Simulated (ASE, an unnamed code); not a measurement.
# Settings and their price: BN(111) slab, H on both faces (150 atoms)

The cell holds 150 atoms: 50 B, 50 N and 50 H. Its edges and angles: a = 12.784 Å, b = 12.784 Å, c = 16.820 Å, α = 90.0°, β = 90.0°, γ = 60.0°. It derives from BN (zinc-blende). Zinc-blende BN (a = 3.616 Å), (111) slab of 4 atomic planes, 5 x 5 surface cells, H on the broken bonds of both faces, 12 Å of vacuum; displaced by a Gaussian of 0.02 Å. Regions: slab, 100 atoms (50 B and 50 N); hydrogen, 50 atoms (50 H). Vacuum lies along c.

Geometry: as built.

Reference run: Kohn-Sham DFT, PBE, PAW (set soft_2), plane waves (unnamed code), cutoff 420 eV, Γ point, fermi-dirac smearing of 0.05 eV.

| Property | Result |
| --- | --- |
| r.m.s. force component | 1.013 eV/Å |
| gap (highest filled to lowest empty level) | 1.15 eV |
| SCF cycles | 9 |
| time | 46 s on 4 threads of Arm Neoverse V1, shared host |

Variants, in no order:
A. cutoff 500 eV
B. functional RPBE
C. support functions medium
D. k-mesh 2×2×1

Q: Order the variants from the smallest to the largest r.m.s. change of the forces.

A, C, D, B.

| variant | Δ force, r.m.s. (meV/Å) | share of r.m.s. force (%) |
| --- | --- | --- |
| A. cutoff 500 eV | 2.63 | 0.260 |
| C. support functions medium | 4.49 | 0.444 |
| D. k-mesh 2×2×1 | 7.91 | 0.780 |
| B. functional RPBE | 66.2 | 6.53 |

The slab bears a dipole and has periodic images along its normal, so a spurious field crosses the vacuum.

[Hosts, paths, dates, database ids (printed as entryN), source tags and the programs' standing remarks are cut or masked in the printed files.]
